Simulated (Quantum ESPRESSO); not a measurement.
## Strain and the band edges of Sr2TeSe (invented, alpha-NaFeO2 type)

Aim: how do the band edges of Sr2TeSe (invented, alpha-NaFeO2 type) move and split under small strains? The cell was relaxed beforehand at this level; its volume lies 2.0 % under that of the starting entry.

Program: Quantum ESPRESSO 7.5. Level of theory: DFT PBE, scalar-relativistic, plane waves, GBRV ultrasoft pseudopotentials. Results are calculated unless marked as measured.

## Step 1: The starting structure

Symmetry: R-3m, No. 166, trigonal system. The conventional cell has a = 4.594 Å, b = 4.594 Å, c = 22.598 Å, α = 90.00°, β = 90.00°, γ = 120.00°. Nearest to Se lie 6 Sr at 3.19 Å. Te has 6 Sr at 3.32 Å nearest. Nearest to Sr lie 3 Se at 3.19 Å and 3 Te at 3.32 Å. Farther neighbours and most contacts between anions are not listed.

## Step 2: Ground state

The self-consistent density of the unstrained cell, on which its band runs build.

Input file scf.in:

```
&CONTROL
  calculation = 'scf'
  prefix      = 'x'
  outdir      = './tmp'
  pseudo_dir  = './pseudo'
  tprnfor     = .true.
  tstress     = .true.
/
&SYSTEM
  ibrav       = 0
  nat         = 4
  ntyp        = 3
  ecutwfc     = 40.0
  ecutrho     = 240.0
  occupations = 'fixed'
  nbnd        = 18
/
&ELECTRONS
  conv_thr         = 1.0d-12
  mixing_beta      = 0.7
  electron_maxstep = 100
/
ATOMIC_SPECIES
 Se     78.9710  Se.upf
 Te    127.6000  Te.upf
 Sr     87.6200  Sr.upf
CELL_PARAMETERS angstrom
     2.297124873    1.326245664    7.532743540
    -2.297124873    1.326245664    7.532743540
     0.000000000   -2.652491327    7.532743540
ATOMIC_POSITIONS crystal
 Se     0.000000000   0.000000000   0.000000000
 Te     0.500000000   0.500000000   0.500000000
 Sr     0.255003890   0.255003890   0.255003890
 Sr     0.744996110   0.744996110   0.744996110
K_POINTS automatic
 6 6 6 0 0 0
```

The run is started by

```
$ OMP_NUM_THREADS=1 mpirun -n 4 pw.x -nk 4 -in scf.in > scf.out
```

Output:

```text
Program PWSCF v.7.5

     This program is part of the open-source Quantum ESPRESSO suite
     for quantum simulation of materials; please cite
         "P. Giannozzi et al., J. Phys.:Condens. Matter 21 395502 (2009);
         "P. Giannozzi et al., J. Phys.:Condens. Matter 29 465901 (2017);
         "P. Giannozzi et al., J. Chem. Phys. 152 154105 (2020);
     in publications or presentations arising from this work. More details at

     Message from routine setup:
[...]
Computing stress (Cartesian axis) and pressure

     negative rho (up, down):  1.325E-01 0.000E+00
          total   stress  (Ry/bohr**3)                   (kbar)     P=       -0.03
  -0.00000017   0.00000000  -0.00000000           -0.02        0.00       -0.00
  -0.00000000  -0.00000017   0.00000000           -0.00       -0.02        0.00
  -0.00000000   0.00000000  -0.00000020           -0.00        0.00       -0.03

     Writing all to output data dir ./tmp/x.save/ :
     XML data file, charge density, pseudopotentials, collected wavefunctions

   JOB DONE.
[key lines of the parts left out:]
!    total energy              =    -210.94886396 Ry
convergence has been achieved in  14 iterations
```

Elapsed: 44 s, on 4 MPI ranks of Arm Neoverse V1, shared host; peak memory 0.17 GiB.

This step gave:

```
free energy                  : -2870.1055 eV
energy per atom              : -717.5264 eV
volume per atom              : 34.42 Å³
pressure                     : -0.002333 GPa
gap on the ground-state mesh : 1.800 eV
```

At this level the gap is 1.80 eV on the k-mesh of the self-consistent run, which can miss the band edges.

## Step 3: Effective masses

Central differences along 13 directions give the curvature at each extremum. Two step lengths are used, which the caption names.

Input file bands.in:

```
&CONTROL
  verbosity = 'high'
  calculation = 'bands'
  prefix      = 'x'
  outdir      = './tmp'
  pseudo_dir  = './pseudo'
/
&SYSTEM
  nbnd = 26
  ibrav       = 0
  nat         = 4
  ntyp        = 3
  ecutwfc     = 40.0
  ecutrho     = 240.0
  occupations = 'fixed'
/
&ELECTRONS
  diago_full_acc = .true.
  diago_thr_init = 1.0d-9
  conv_thr         = 1.0d-12
  mixing_beta      = 0.7
  electron_maxstep = 100
/
ATOMIC_SPECIES
 Se     78.9710  Se.upf
 Te    127.6000  Te.upf
 Sr     87.6200  Sr.upf
CELL_PARAMETERS angstrom
     2.297124873    1.326245664    7.532743540
    -2.297124873    1.326245664    7.532743540
     0.000000000   -2.652491327    7.532743540
ATOMIC_POSITIONS crystal
 Se     0.000000000   0.000000000   0.000000000
 Te     0.500000000   0.500000000   0.500000000
 Sr     0.255003890   0.255003890   0.255003890
 Sr     0.744996110   0.744996110   0.744996110
K_POINTS crystal
 159
   0.000000000 -0.500000000 -0.500000000 1
   0.014623951 -0.514623951 -0.500000000 1
   0.008443142 -0.491556858 -0.516886284 1
   0.047954935 -0.452045065 -0.452045065 1
   0.016310898 -0.504370492 -0.511940406 1
   0.004370492 -0.516310898 -0.488059594 1
   0.044249955 -0.476431435 -0.466090740 1
  -0.023568565 -0.544249955 -0.533909260 1
      [... 151 more points cut here ...]
```

The run is started by

```
$ OMP_NUM_THREADS=1 mpirun -n 4 pw.x -nk 4 -in bands.in > bands.out
```

Output:

```text
[banner, memory and clock lines left out]
Program PWSCF v.7.5

     Atomic positions and unit cell read from directory:
     ./tmp/x.save/

     Message from routine setup:
     using ibrav=0 with symmetry is DISCOURAGED, use correct ibrav instead

     G-vector sticks info

     bravais-lattice index     =            0
     lattice parameter (alat)  =      15.0916  a.u.
     unit-cell volume          =     929.2009 (a.u.)^3
     number of atoms/cell      =            4
     number of atomic types    =            3
     number of electrons       =        32.00
[...]
k = 0.9200 0.5018-0.3534 (  3987 PWs)   bands (ev):

[...]
k = 0.8691 0.5526-0.3534 (  3982 PWs)   bands (ev):

[...]
k = 0.8691 0.5018-0.3026 (  3971 PWs)   bands (ev):

[...]
11.9787  12.0278

     [... levels at further points cut ...]
          k = 0.0220-0.0220-0.0220 (  3975 PWs)   bands (ev):

[...]
-5.7942  -3.9254   2.7377   4.2354   4.2368   5.3802   5.5797   5.5902
     8.1034   9.0402   9.0551   9.0602   9.7643   9.7767   9.8055  10.8953
    11.2367  11.2548

     XML data file, pseudopotentials, collected wavefunctions
```

Wall time 2.4 min (4 MPI ranks); peak memory 0.12 GiB; 9.4 min of CPU time.

This step gave:

- gap: 1.800 eV
- least direct gap at the extrema: 2.425 eV

Principal masses from central differences at 0.008 and 0.03 1/Å; none where several bands meet, where no mass tensor could be fitted or where the gap at the point is too small for a parabola; 0.04 and 0.08 1/Å away from Γ, extrapolated to zero step, since the plane-wave count jumps with k. Band extrema:

```csv
band,point,k1,k2,k3,valleys in the zone,degeneracy,E - E_VBM (eV),direct gap there (eV),m1 (m_e),m2 (m_e),m3 (m_e),DOS mass of one valley (m_e),conductivity mass (m_e),non-parabolicity (1/eV)
conduction,F,0,-0.5,0.5,3,1,1.8,2.425,0.27,0.279,1.3,0.46,0.372,-
conduction,Γ,0,0,0,1,1,2.494,2.494,0.193,0.221,0.221,0.211,0.211,-
valence,Γ,0,0,0,1,2,0,2.494,-,-,-,-,-,-
```

The refined gap is 1.800 eV, within a few meV of the value on the ground-state mesh. Spin–orbit coupling is left out, and with these heavy atoms it can move the edges and change the masses.

## Step 4: Ground state of the strained cell: uniform, +1 %

Uniform scaling of the cell gives the volume potentials and the stiffness against it.

The cell differs from the one that the last finished run ended in (a 7.986 → 8.066 Å, b 7.986 → 8.066 Å, c 7.986 → 8.066 Å).

Input file relax.in:

```
&CONTROL
  calculation   = 'relax'
  prefix        = 'x'
  outdir        = './tmp'
  pseudo_dir    = './pseudo'
  tprnfor       = .true.
  tstress       = .true.
  forc_conv_thr = 1.5d-04
  etot_conv_thr = 1.0d-06
  nstep         = 40
/
&SYSTEM
  ibrav       = 0
  nat         = 4
  ntyp        = 3
  ecutwfc     = 40.0
  ecutrho     = 240.0
  occupations = 'fixed'
  nbnd        = 18
/
&ELECTRONS
  conv_thr         = 1.0d-10
  mixing_beta      = 0.7
  electron_maxstep = 100
/
&IONS
/
ATOMIC_SPECIES
 Se     78.9710  Se.upf
 Te    127.6000  Te.upf
 Sr     87.6200  Sr.upf
CELL_PARAMETERS angstrom
     2.320096121    1.339508120    7.608070975
    -2.320096121    1.339508120    7.608070975
     0.000000000   -2.679016240    7.608070975
ATOMIC_POSITIONS crystal
 Se     0.000000000   0.000000000   0.000000000
 Te     0.500000000   0.500000000   0.500000000
 Sr     0.255003890   0.255003890   0.255003890
 Sr     0.744996110   0.744996110   0.744996110
K_POINTS automatic
 6 6 6 0 0 0
```

The run is started by

```
$ OMP_NUM_THREADS=1 mpirun -n 4 pw.x -nk 4 -in relax.in > relax.out
```

Output:

```text
[banner, memory and clock lines left out]
Program PWSCF v.7.5

     Message from routine setup:
     using ibrav=0 with symmetry is DISCOURAGED, use correct ibrav instead

     G-vector sticks info

     bravais-lattice index     =            0
     lattice parameter (alat)  =      15.2425  a.u.
     unit-cell volume          =     957.3566 (a.u.)^3
     number of atoms/cell      =            4
     number of atomic types    =            3
     number of electrons       =        32.00
[...]
bfgs converged in   5 scf cycles and   4 bfgs steps
     (criteria: energy <  1.0E-06 Ry, force <  1.5E-04 Ry/Bohr)

     End of BFGS Geometry Optimization

     Final energy             =    -210.9478983132 Ry

     File ./tmp/x.bfgs deleted, as requested
Begin final coordinates

ATOMIC_POSITIONS (crystal)
[...]
Sr               0.2549188848        0.2549188848        0.2549188848
Sr               0.7450811152        0.7450811152        0.7450811152
End final coordinates

     XML data file, charge density, pseudopotentials, collected wavefunctions
[key lines of the parts left out:]
!    total energy              =    -210.94789831 Ry
convergence has been achieved in   8 iterations
```

Elapsed: 2.2 min, on 4 MPI ranks; peak memory 0.18 GiB.

No atom moved by 0.005 Å in the relaxation.

## Step 5: Strained cell: uniform, +1 %

The levels at the band extrema in this cell.

Input file bands.in:

```
&CONTROL
  verbosity = 'high'
  calculation   = 'bands'
  prefix        = 'x'
  outdir        = './tmp'
  pseudo_dir    = './pseudo'
/
&SYSTEM
  nbnd = 24
  ibrav       = 0
  nat         = 4
  ntyp        = 3
  ecutwfc     = 40.0
  ecutrho     = 240.0
  occupations = 'fixed'
/
&ELECTRONS
  diago_full_acc = .true.
  diago_thr_init = 1.0d-9
  conv_thr         = 1.0d-10
  mixing_beta      = 0.7
  electron_maxstep = 100
/
ATOMIC_SPECIES
 Se     78.9710  Se.upf
 Te    127.6000  Te.upf
 Sr     87.6200  Sr.upf
CELL_PARAMETERS angstrom
     2.320096121    1.339508120    7.608070975
    -2.320096121    1.339508120    7.608070975
     0.000000000   -2.679016240    7.608070975
ATOMIC_POSITIONS crystal
 Se     0.000000000   0.000000000   0.000000000
 Te     0.500000000   0.500000000   0.500000000
 Sr     0.254918885   0.254918885   0.254918885
 Sr     0.745081115   0.745081115   0.745081115
K_POINTS crystal
 5
   0.000000000  0.500000000  0.500000000 1
   0.500000000  0.000000000  0.500000000 1
   0.500000000  0.500000000  0.000000000 1
   0.000000000  0.000000000  0.000000000 1
   0.000000000  0.000000000  0.000000000 1
```

The run is started by

```
$ OMP_NUM_THREADS=1 mpirun -n 4 pw.x -nk 4 -in bands.in > bands.out
```

Output:

```text
[banner, memory and clock lines left out]
Program PWSCF v.7.5

     Atomic positions and unit cell read from directory:
     ./tmp/x.save/

     Message from routine setup:
     using ibrav=0 with symmetry is DISCOURAGED, use correct ibrav instead

     G-vector sticks info

     bravais-lattice index     =            0
     lattice parameter (alat)  =      15.2425  a.u.
     unit-cell volume          =     957.3566 (a.u.)^3
     number of atoms/cell      =            4
     number of atomic types    =            3
     number of electrons       =        32.00
[...]
7.1759   9.1777   9.5494  10.3425  10.5873  10.8783  10.8872  11.2413

          k = 0.8691-0.5018 0.3534 (  4082 PWs)   bands (ev):

[...]
k = 0.0000 1.0036 0.3534 (  4082 PWs)   bands (ev):

[...]
k = 0.0000 0.0000 0.0000 (  4127 PWs)   bands (ev):

[...]
[... levels at further points cut ...]
          k = 0.0000 0.0000 0.0000 (  4127 PWs)   bands (ev):

[...]
-6.0127  -4.1646   2.5459   4.0159   4.0159   5.1086   5.3050   5.3050
     7.6889   8.7691   8.7837   8.7837   9.4627   9.4627   9.4679  10.5425

     XML data file, pseudopotentials, collected wavefunctions
```

Wall time 8.8 s (4 MPI ranks); peak memory 0.18 GiB.

From the highest filled level of the list; bands 1 to 16 are filled. Levels at the listed points:

```csv
k1,k2,k3,band 14 (eV),band 15 (eV),band 16 (eV),band 17 (eV),band 18 (eV),band 19 (eV)
0,0.5,0.5,-1.185,-0.7943,-0.6039,1.871,3.873,4.244
0.5,0,0.5,-1.185,-0.7943,-0.6039,1.871,3.873,4.244
0.5,0.5,0,-1.185,-0.7943,-0.6039,1.871,3.873,4.244
0,0,0,-0.1964,0,0,2.384,3.464,3.479
0,0,0,-0.1964,0,0,2.384,3.464,3.479
```

## Step 6: Ground state of the strained cell: uniform, -1 %

The opposite sign, so that central differences cancel the even orders.

The cell differs from the one that the last finished run ended in (a 8.066 → 7.906 Å, b 8.066 → 7.906 Å, c 8.066 → 7.906 Å).

relax.in: that of step 4 with these lines changed.

```diff
@@ -32,5 +32,5 @@
 CELL_PARAMETERS angstrom
-     2.320096121    1.339508120    7.608070975
-    -2.320096121    1.339508120    7.608070975
-     0.000000000   -2.679016240    7.608070975
+     2.274153624    1.312983207    7.457416105
+    -2.274153624    1.312983207    7.457416105
+     0.000000000   -2.625966414    7.457416105
 ATOMIC_POSITIONS crystal
```

The run is started by

```
$ OMP_NUM_THREADS=1 mpirun -n 4 pw.x -nk 4 -in relax.in > relax.out
```

Output:

```text
[banner, memory and clock lines left out]
Program PWSCF v.7.5

     Message from routine setup:
     using ibrav=0 with symmetry is DISCOURAGED, use correct ibrav instead

     G-vector sticks info

     bravais-lattice index     =            0
     lattice parameter (alat)  =      14.9406  a.u.
     unit-cell volume          =     901.6027 (a.u.)^3
     number of atoms/cell      =            4
     number of atomic types    =            3
     number of electrons       =        32.00
[...]
bfgs converged in   5 scf cycles and   4 bfgs steps
     (criteria: energy <  1.0E-06 Ry, force <  1.5E-04 Ry/Bohr)

     End of BFGS Geometry Optimization

     Final energy             =    -210.9477607103 Ry

     File ./tmp/x.bfgs deleted, as requested
Begin final coordinates

ATOMIC_POSITIONS (crystal)
[...]
Sr               0.2550926485        0.2550926485        0.2550926485
Sr               0.7449073515        0.7449073515        0.7449073515
End final coordinates

     XML data file, charge density, pseudopotentials, collected wavefunctions
[key lines of the parts left out:]
!    total energy              =    -210.94776071 Ry
convergence has been achieved in   7 iterations
```

Elapsed: 1.9 min, on 4 MPI ranks; peak memory 0.18 GiB.

Hardly anything moved in the relaxation; the energy changed by under 0.2 meV an atom.

## Step 7: Strained cell: uniform, -1 %

bands.in: that of step 5 with these lines changed.

```diff
@@ -28,5 +28,5 @@
 CELL_PARAMETERS angstrom
-     2.320096121    1.339508120    7.608070975
-    -2.320096121    1.339508120    7.608070975
-     0.000000000   -2.679016240    7.608070975
+     2.274153624    1.312983207    7.457416105
+    -2.274153624    1.312983207    7.457416105
+     0.000000000   -2.625966414    7.457416105
 ATOMIC_POSITIONS crystal
@@ -34,4 +34,4 @@
  Te     0.500000000   0.500000000   0.500000000
- Sr     0.254918885   0.254918885   0.254918885
- Sr     0.745081115   0.745081115   0.745081115
+ Sr     0.255092649   0.255092649   0.255092649
+ Sr     0.744907352   0.744907352   0.744907352
 K_POINTS crystal
```

The run is started by

```
$ OMP_NUM_THREADS=1 mpirun -n 4 pw.x -nk 4 -in bands.in > bands.out
```

Output:

```text
[banner, memory and clock lines left out]
Program PWSCF v.7.5

     Atomic positions and unit cell read from directory:
     ./tmp/x.save/

     Message from routine setup:
     using ibrav=0 with symmetry is DISCOURAGED, use correct ibrav instead

     G-vector sticks info

     bravais-lattice index     =            0
     lattice parameter (alat)  =      14.9406  a.u.
     unit-cell volume          =     901.6027 (a.u.)^3
     number of atoms/cell      =            4
     number of atomic types    =            3
     number of electrons       =        32.00
[...]
7.6177   9.8718  10.3373  11.0199  11.3173  11.6030  11.6108  12.0658

          k = 0.8691-0.5018 0.3534 (  3858 PWs)   bands (ev):

[...]
k = 0.0000 1.0036 0.3534 (  3858 PWs)   bands (ev):

[...]
k = 0.0000 0.0000 0.0000 (  3839 PWs)   bands (ev):

[...]
[... levels at further points cut ...]
          k = 0.0000 0.0000 0.0000 (  3839 PWs)   bands (ev):

[...]
-5.5674  -3.6744   2.9295   4.4658   4.4658   5.6828   5.8949   5.8949
     8.5024   9.3217   9.3274   9.3274  10.0711  10.0711  10.1596  11.2619

     XML data file, pseudopotentials, collected wavefunctions
```

Run time: 8.5 s. Hardware: 4 MPI ranks; peak memory 0.18 GiB; 34 s of CPU time.

From the highest filled level of the list; bands 1 to 16 are filled. Levels at the listed points:

```csv
k1,k2,k3,band 14 (eV),band 15 (eV),band 16 (eV),band 17 (eV),band 18 (eV),band 19 (eV)
0,0.5,0.5,-1.315,-0.8405,-0.6456,1.723,3.977,4.442
0.5,0,0.5,-1.315,-0.8405,-0.6456,1.723,3.977,4.442
0.5,0.5,0,-1.315,-0.8405,-0.6456,1.723,3.977,4.442
0,0,0,-0.2121,0,0,2.607,3.427,3.433
0,0,0,-0.2121,0,0,2.607,3.427,3.433
```

## Step 8: Ground state of the strained cell: along x, +1 %

A stretch along x gives the potentials and stresses for that axis.

The cell differs from the one that the last finished run ended in (a 7.906 → 7.993 Å, b 7.906 → 7.993 Å, c 7.906 → 7.986 Å, γ 33.4 → 33.7°).

relax.in: that of step 6 with these lines changed.

```diff
@@ -32,5 +32,5 @@
 CELL_PARAMETERS angstrom
-     2.274153624    1.312983207    7.457416105
-    -2.274153624    1.312983207    7.457416105
-     0.000000000   -2.625966414    7.457416105
+     2.320096121    1.326245664    7.532743540
+    -2.320096121    1.326245664    7.532743540
+     0.000000000   -2.652491327    7.532743540
 ATOMIC_POSITIONS crystal
```

The run is started by

```
$ OMP_NUM_THREADS=1 mpirun -n 4 pw.x -nk 4 -in relax.in > relax.out
```

Output:

```text
[banner, memory and clock lines left out]
Program PWSCF v.7.5

     Message from routine setup:
     using ibrav=0 with symmetry is DISCOURAGED, use correct ibrav instead

     G-vector sticks info

     bravais-lattice index     =            0
     lattice parameter (alat)  =      15.1041  a.u.
     unit-cell volume          =     938.4929 (a.u.)^3
     number of atoms/cell      =            4
     number of atomic types    =            3
     number of electrons       =        32.00
[...]
bfgs converged in   6 scf cycles and   5 bfgs steps
     (criteria: energy <  1.0E-06 Ry, force <  1.5E-04 Ry/Bohr)

     End of BFGS Geometry Optimization

     Final energy             =    -210.9486733964 Ry

     File ./tmp/x.bfgs deleted, as requested
Begin final coordinates

ATOMIC_POSITIONS (crystal)
[...]
Sr               0.2547572718        0.2547572718        0.2554102155
Sr               0.7452427282        0.7452427282        0.7445897845
End final coordinates

     XML data file, charge density, pseudopotentials, collected wavefunctions
[key lines of the parts left out:]
!    total energy              =    -210.94867340 Ry
convergence has been achieved in   6 iterations
```

Elapsed: 4 min, on 4 MPI ranks; peak memory 0.18 GiB.

Hardly anything moved in the relaxation; the energy changed by under 0.2 meV an atom.

(Continued in part 2 of 2.)

[Launcher and loader lines and one remark on files are left out of these logs.]

[Logs are printed without paths, hosts, clocks, repeated set-up lines and the standing remarks that a program may print on its own settings, such as how far it seeks lower states.]

[Hosts, paths, dates, database ids (printed as entryN), source tags and the programs' standing remarks are cut or masked in the printed files.]
